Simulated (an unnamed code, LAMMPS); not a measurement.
# Amorphous polyacrylonitrile (as short chains C35N11H39) at 300 K (170 atoms): cheaper and dearer calculations compared, part 3 of 3

Aim: see how far forces, energy, pressure and gap of amorphous polyacrylonitrile (as short chains C35N11H39) at 300 K (170 atoms) move when the settings change, and what each change costs. A setting counts as converged where the r.m.s. difference of forces stays under 1 % of the r.m.s. force.

unnamed code; Kohn-Sham DFT, PBE+D3(BJ), PAW (set soft_2), plane waves.

The cell: 70 C, 22 N and 78 H. The network of contacts between molecules at the start is that of the classical potential that made the cell. The density was typed from a rule of thumb and may lie off the real one at this temperature. Only the Γ point is sampled, in a cell whose shortest periodic width is 12 Å.

So far. Step 6 (Cutoff 600 eV): Forces differ from the reference by 5.3 meV/Å r.m.s., 0.55 % of their size, within a tolerance of 1 %; the energy by -3.2 meV/atom and the pressure by -0.023 GPa. Step 7 (Functional HSE06+D3(BJ)): Forces differ from the reference by 448 meV/Å r.m.s., 46 % of their size; the pressure by -2.7 GPa and the gap by +1.4 eV. It took 2.5 min and 21 cycles; the reference's time can't be set against it, since the two runs asked for unlike analyses.

### Step 9. What the reference run shows

With the settings judged, the reference run is read for its physics.

Neighbours are counted within 1.34 Å (H-C), 1.85 Å (C-C), 1.62 Å (C-N).

Length of the force by element and coordination:

```
element  coordination  atoms  mean length of the force (eV/Å)  spread  least  most
      C           all     70                             1.87    1.02  0.202  4.92
      C             2     22                             1.74    1.00  0.202  3.88
      C             4     48                             1.93    1.02  0.371  4.92
      H           all     78                             1.03   0.598  0.303  3.47
      N           all     22                             1.24   0.831  0.270  3.21
```

Intrinsic-atomic-orbital charges by element and coordination:

```
element  coordination  atoms  mean charge (e)  spread   least    most
      C           all     70           -0.134   0.208  -0.526   0.183
      C             2     22            0.149  0.0138   0.128   0.183
      C             4     48           -0.264  0.0967  -0.526  -0.165
      H           all     78            0.194  0.0201   0.143   0.243
      N           all     22           -0.262    0.02  -0.311  -0.232
```

States in the cell by windows of 1 eV, zero at the Fermi level; the larger projections on atomic orbitals stand beside the total:

```
from (eV)  to (eV)  total   C p   N p   H s   C s   N s
      -18      -17    0.0   0.0   0.0   0.0   0.0   0.0
      -17      -16   12.7   1.3   1.2   0.5   5.2   4.3
      -16      -15   34.1   4.6   3.2   1.1  12.9  11.9
      -15      -14   15.9   4.4   0.3   1.7   7.4   2.0
      -14      -13   13.3   4.1   0.1   1.5   6.7   0.7
      -13      -12    8.9   3.2   0.0   0.9   4.4   0.2
      -12      -11    3.6   1.3   0.0   0.4   1.8   0.1
      -11      -10   13.7   4.5   0.0   2.7   6.2   0.1
      -10       -9   23.5  10.2   0.0   4.3   8.2   0.3
       -9       -8   10.3   4.7   0.0   1.9   3.4   0.2
       -8       -7    9.6   5.6   0.1   1.9   1.7   0.1
       -7       -6   21.4  15.5   0.2   3.3   1.7   0.3
       -6       -5   27.5  20.7   0.5   3.8   1.8   0.3
       -5       -4   26.0  18.7   0.9   4.3   1.5   0.3
       -4       -3   46.3  29.6   3.9   9.2   2.2   1.0
       -3       -2   58.8  28.4  14.1  10.4   1.6   3.8
       -2       -1   89.9  36.1  37.2   7.9   0.8   6.8
       -1        0   50.6  24.3  18.8   5.9   0.4   0.9
        0        1    1.9   1.0   0.6   0.2   0.0   0.0
        1        5    0.0   0.0   0.0   0.0   0.0   0.0
```

With fixed occupations the program's Fermi level is the highest filled level; weight inside the gap is the broadening of levels at its edges.

The levels nearest the highest filled one (over half full), pooled over k-points and spins:

```
level less the highest filled one (eV)  occupation
                                -0.428           2
                                -0.318           2
                                -0.267           2
                                -0.210           2
                                -0.115           2
                                     0           2
                                  5.21           0
                                  5.48           0
                                  5.59           0
                                  5.67           0
                                  5.69           0
                                  5.71           0
```

ELF in the bc plane at fractional x = 0.297, with atoms of C and H and N within 0.2 Å of it. It is the smooth field of the valence electrons, not physical close to the nuclei.

Values in units of 1e-1, 13 rows by 16 columns, each cell a mean:
```
0.1 2.4 9.1 5.6 1.1 3.3 3.5 1.2 0.3 1.8 1.0 1.4 5.4 3.6 0.2 0.1
1.5 5.6 6.9 6.3 2.8 4.2 1.3 0.0 0.0 0.2 2.2 8.0 6.2 6.1 5.6 0.3
2.8 7.2 5.7 7.2 7.0 9.9 4.8 0.4 0.5 0.1 2.6 7.7 5.2 6.5 6.2 0.5
0.1 0.5 2.9 7.2 7.0 3.7 1.9 7.1 7.2 1.2 0.2 1.7 4.3 3.3 0.8 0.1
0.1 2.0 6.8 5.2 6.4 1.4 4.3 7.9 7.5 2.1 0.3 0.5 0.4 0.4 0.5 0.3
0.1 4.0 7.5 5.7 6.1 0.7 4.5 7.4 6.1 1.1 3.8 4.0 0.4 0.3 0.7 0.8
0.2 2.2 7.2 6.8 2.5 3.3 1.9 4.6 2.6 1.9 8.9 9.0 1.5 0.7 0.6 0.6
4.2 0.5 0.3 0.3 5.0 9.3 5.2 4.9 6.0 6.4 5.4 5.4 2.0 2.3 5.5 6.0
6.7 2.2 0.1 0.2 3.2 8.0 6.3 2.3 7.1 7.0 3.8 4.3 2.4 2.5 5.2 7.0
5.5 1.4 0.0 0.0 2.9 8.8 7.3 1.3 8.1 6.9 0.5 3.1 3.9 0.6 4.5 6.5
0.7 0.1 0.0 0.3 1.4 1.8 1.4 0.3 0.3 0.6 0.3 1.9 4.3 1.3 0.4 1.3
0.0 0.0 0.1 2.8 7.3 7.1 6.9 2.8 1.3 5.0 3.2 3.1 6.7 2.4 0.1 0.0
0.1 0.3 1.5 1.9 6.7 7.5 6.5 4.3 2.0 7.3 5.4 3.3 8.6 7.1 0.5 0.1
```
Columns run along b (12.0 Å), rows up along c (12.0 Å). Atoms in or near the plane, at fractional coordinates: C at (0.55, 0.38), C at (0.67, 0.42), C at (0.93, 0.36), H at (0.36, 0.29), H at (0.55, 0.29), H at (0.68, 0.51), C at (0.80, 0.79), C at (0.22, 0.66), N at (0.19, 0.57), H at (0.73, 0.84), H at (0.33, 0.80).

Valence density in the bc plane at fractional x = 0.297, with atoms of C and H and N within 0.2 Å of it. It is the smooth field of the valence electrons, not physical close to the nuclei.

Ten even steps from '0' (0.0 e/Å³) to '9' (3.5 e/Å³), each cell a mean:
```
0000000000000000000000000010000000
0000011000000000000000000000000000
0000112100000000000000000100000000
0001123321110000000000003432210000
0000113444431000000000001455420000
0000001343210000000000000234310000
0000001342100000000000000011100000
0000013442000001210000000000000000
0000025752000012321000000000000000
0000149951000002210000000000000000
0000159831000001110000000000000000
0000013210000001100000241000000000
0000000000000000000001352000000000
0000000000243111122223553100001110
0000000000244211134444443100012332
2000000000133200024421111100013565
2100000000024200014410000000001344
1000000000012100001100000000000011
0000000000000000000000000000000000
0000000000000000000000000000000000
0000000000010000000000000000000000
0000000001454310000111100000000000
0000000002688531000233100010000000
0000000001234321000122100121000000
```
Columns run along b (12.0 Å), rows up along c (12.0 Å). Atoms in or near the plane, at fractional coordinates: C at (0.55, 0.38), C at (0.67, 0.42), C at (0.93, 0.36), H at (0.36, 0.29), H at (0.55, 0.29), H at (0.68, 0.51), C at (0.80, 0.79), C at (0.22, 0.66), N at (0.19, 0.57), H at (0.73, 0.84), H at (0.33, 0.80).

Mean intrinsic-atomic-orbital charges: C -0.13, H +0.19, N -0.26 e.

### Step 10. Local order

Bonds and neighbours are counted at the geometry of the runs.

Density 1.17 g/cm³, 10.25 Å³ an atom.

g(r), total and by pair (bins of 0.2 Å):

```
r (Å)  total   H-H   H-C   H-N   C-C   C-N   N-N
 1.00   1.91  0.00  5.05  0.00  0.00  0.00  0.00
 1.20   2.02  0.00  3.30  0.00  0.00  7.25  0.00
 1.40   0.72  0.00  0.00  0.00  4.25  0.00  0.00
 1.60   0.83  0.50  0.00  0.00  4.25  0.00  0.00
 1.80   0.43  2.05  0.00  0.00  0.00  0.00  0.00
 2.00   0.62  0.39  1.42  0.00  0.00  0.00  0.00
 2.20   1.50  1.21  3.21  0.24  0.05  0.00  0.00
 2.40   1.04  1.70  0.51  0.96  2.19  0.00  0.00
 2.60   1.54  1.67  1.46  1.56  1.71  1.45  0.00
 2.80   0.93  0.76  1.43  1.45  0.26  0.11  0.00
 3.00   1.01  1.36  0.90  1.65  0.81  0.40  0.32
 3.20   0.93  0.76  0.84  1.89  0.70  0.91  0.82
 3.40   1.21  0.85  1.14  1.65  0.45  2.77  1.96
 3.60   0.84  0.79  0.62  1.02  0.43  2.04  1.78
 3.80   0.83  0.97  0.64  0.87  0.70  1.34  1.18
 4.00   0.79  0.53  0.75  0.76  0.91  1.35  0.53
 4.20   0.85  0.69  0.88  0.66  0.99  1.07  0.80
 4.40   0.95  1.00  0.73  1.40  1.00  1.11  0.44
 4.60   1.04  1.15  1.03  0.97  0.91  1.10  1.36
 4.80   0.94  1.02  0.90  1.05  0.85  0.96  1.12
 5.00   0.97  0.88  1.00  1.08  0.96  0.95  0.80
 5.20   1.00  1.10  0.96  0.99  1.11  0.82  0.74
 5.40   1.07  1.20  1.06  0.94  1.17  0.83  1.09
 5.60   1.02  0.99  1.03  1.11  0.99  0.98  1.01
 5.80   0.98  0.85  1.07  0.82  1.03  0.99  0.76
```

Bonds by pair of elements; cutoffs follow the first minimum of g(r), held within bounds set by covalent radii, and pairs that aren't listed don't count as bonded:

```
pair A-B  cutoff (Å)  bonds  mean length (Å)  spread (Å)  shortest (Å)  B about A  A about B
     H-C        1.34     78             1.09       0.031          1.01          1       1.11
     C-C        1.85     68             1.51       0.045          1.41       1.94       1.94
     C-N        1.62     22             1.16       0.013          1.14      0.314          1
```

How many atoms have how many bonded neighbours:

```
element  mean   1   2   4
      C  3.37   0  22  48
      H     1  78   0   0
      N     1  22   0   0
```

Bond angles (no mean is given where the spread exceeds 20°):

```
angle  count  mean (°)  spread (°)
C-C-H    166       109           4
C-C-C     88       111         4.3
H-C-H     34       107           4
C-C-N     22       173         2.6
```

Bond length by coordination (bonds to H left out):

```
element  coordination  atoms  mean bond length (Å)
      C             2     22                  1.31
      C             4     48                  1.52
```

With the cutoffs above, 69 % of C atoms have 4, all H atoms have 1 and all N atoms have 1 bonded neighbour. The C-C-H angle averages 109° with a spread of 4°.

Local excerpt of 8 atoms (numbers count through the whole input) about H150, picked at random; x, y, z are measured from there.

```
atom      x      y      z  distance (Å)  bonds  intrinsic-atomic-orbital charge (e)     Fx     Fy  Fz (eV/Å)
H150   0.00   0.00   0.00          0.00      1                                 0.19   0.56   0.56       0.30
C107   0.41  -0.82  -0.59          1.09      4                                -0.29   0.34   0.23      -0.75
H151   0.59  -1.62   0.08          1.73      1                                 0.18   0.14  -1.00       0.81
C104  -0.76  -1.20  -1.46          2.04      4                                -0.18  -0.37  -1.93       0.73
 H84   0.19  -0.92   1.95          2.17      1                                 0.16  -0.92  -0.32       0.73
C108   1.75  -0.48  -1.26          2.21      4                                -0.16  -1.21  -0.54      -0.94
H153   2.10   0.60   0.48          2.24      1                                 0.19  -0.53   0.47       0.79
H148  -1.53  -1.61   0.57          2.29      1                                 0.18   0.59   0.03       0.51
```

The column of bonds counts only the pairs H-C within 1.34 Å, C-C within 1.85 Å, C-N within 1.62 Å; other neighbours, such as metal atoms beside each other in a compound, aren't counted, and periodic images can show an atom twice.

### Step 11. Outcome

- free energy per atom: -160.2926 eV/atom
- pressure: 2.624 GPa
- r.m.s. force component: 0.9666 eV/Å
- gap (highest filled to lowest empty level): 5.208 eV
- wall time of the 5 DFT runs: 5.3 min

**Reading.** Tightening the reference moves its forces by 0.55 % with a cutoff of 600 eV, within the tolerance. No finished run tests a denser k-mesh on its own, so convergence there is open. Of the other numerical variants, support functions high (0.68 %) stays within 1 % of the reference. Among the changes of functional, dispersion, potentials or spin set against this reference, functional HSE06+D3(BJ) moves the forces most, by 448 meV/Å r.m.s. (46 %). At 170 atoms the run with support functions high takes roughly 12 times the time of plane waves (whose run also made extra analyses, so the like-for-like ratio is larger), in 19 SCF cycles against 11. Differences between support functions and plane waves include what basis error the plane-wave run still has. The gap changes by +1.43 eV with HSE06 (besides, the parameters of the dispersion term change with the functional).

The highest filled and lowest empty levels differ by 5.21 eV (at Γ alone); a semilocal functional tends to put such gaps too low. In a disordered cell it changes from sample to sample, and tail or defect levels can set it. With the cutoffs above, 69 % of C atoms have 4, all H atoms have 1 and all N atoms have 1 bonded neighbour.

**Limits.** The force components of 0.97 eV/Å r.m.s. hold both thermal displacement and the mismatch between the potential that made the cell and DFT, above all in bond lengths inside molecules. The pressure of 2.6 GPa is that of one thermal frame, in which the classical model's bond lengths enter as well as the volume, without the kinetic term and with the strain of bonds inside molecules.

Measured cost of this study's runs, whether or not they are used above (H39C35N11, 170 atoms), on shared hosts:

| program | run | level | k-mesh | cutoff | hardware | wall time |
| --- | --- | --- | --- | --- | --- | --- |
| unnamed code | SCF and DOS | PBE+D3(BJ) | 1×1×1 | 420 eV | 8 threads of Intel Xeon Platinum 8488C (Sapphire Rapids) | 11 s |
| unnamed code | SCF and DOS | PBE+D3(BJ), high-accuracy support functions | 1×1×1 | 420 eV | 8 threads of Intel Xeon Platinum 8488C (Sapphire Rapids) | 2.2 min |
| unnamed code | SCF and DOS | RPBE+D3(BJ) | 1×1×1 | 420 eV | 8 threads of Intel Xeon Platinum 8488C (Sapphire Rapids) | 9.4 s |
| unnamed code | SCF and DOS | PBE+D3(BJ) | 1×1×1 | 600 eV | 8 threads of Intel Xeon Platinum 8488C (Sapphire Rapids) | 15 s |
| unnamed code | SCF and DOS | HSE06+D3(BJ) | 1×1×1 | 420 eV | 8 threads of Intel Xeon Platinum 8488C (Sapphire Rapids) | 2.5 min |

[Logs are printed without paths, hosts, clocks, repeated set-up lines and the standing remarks that a program may print on its own settings, such as how far it seeks lower states.]

[Hosts, paths, dates, database ids (printed as entryN), source tags and the programs' standing remarks are cut or masked in the printed files.]
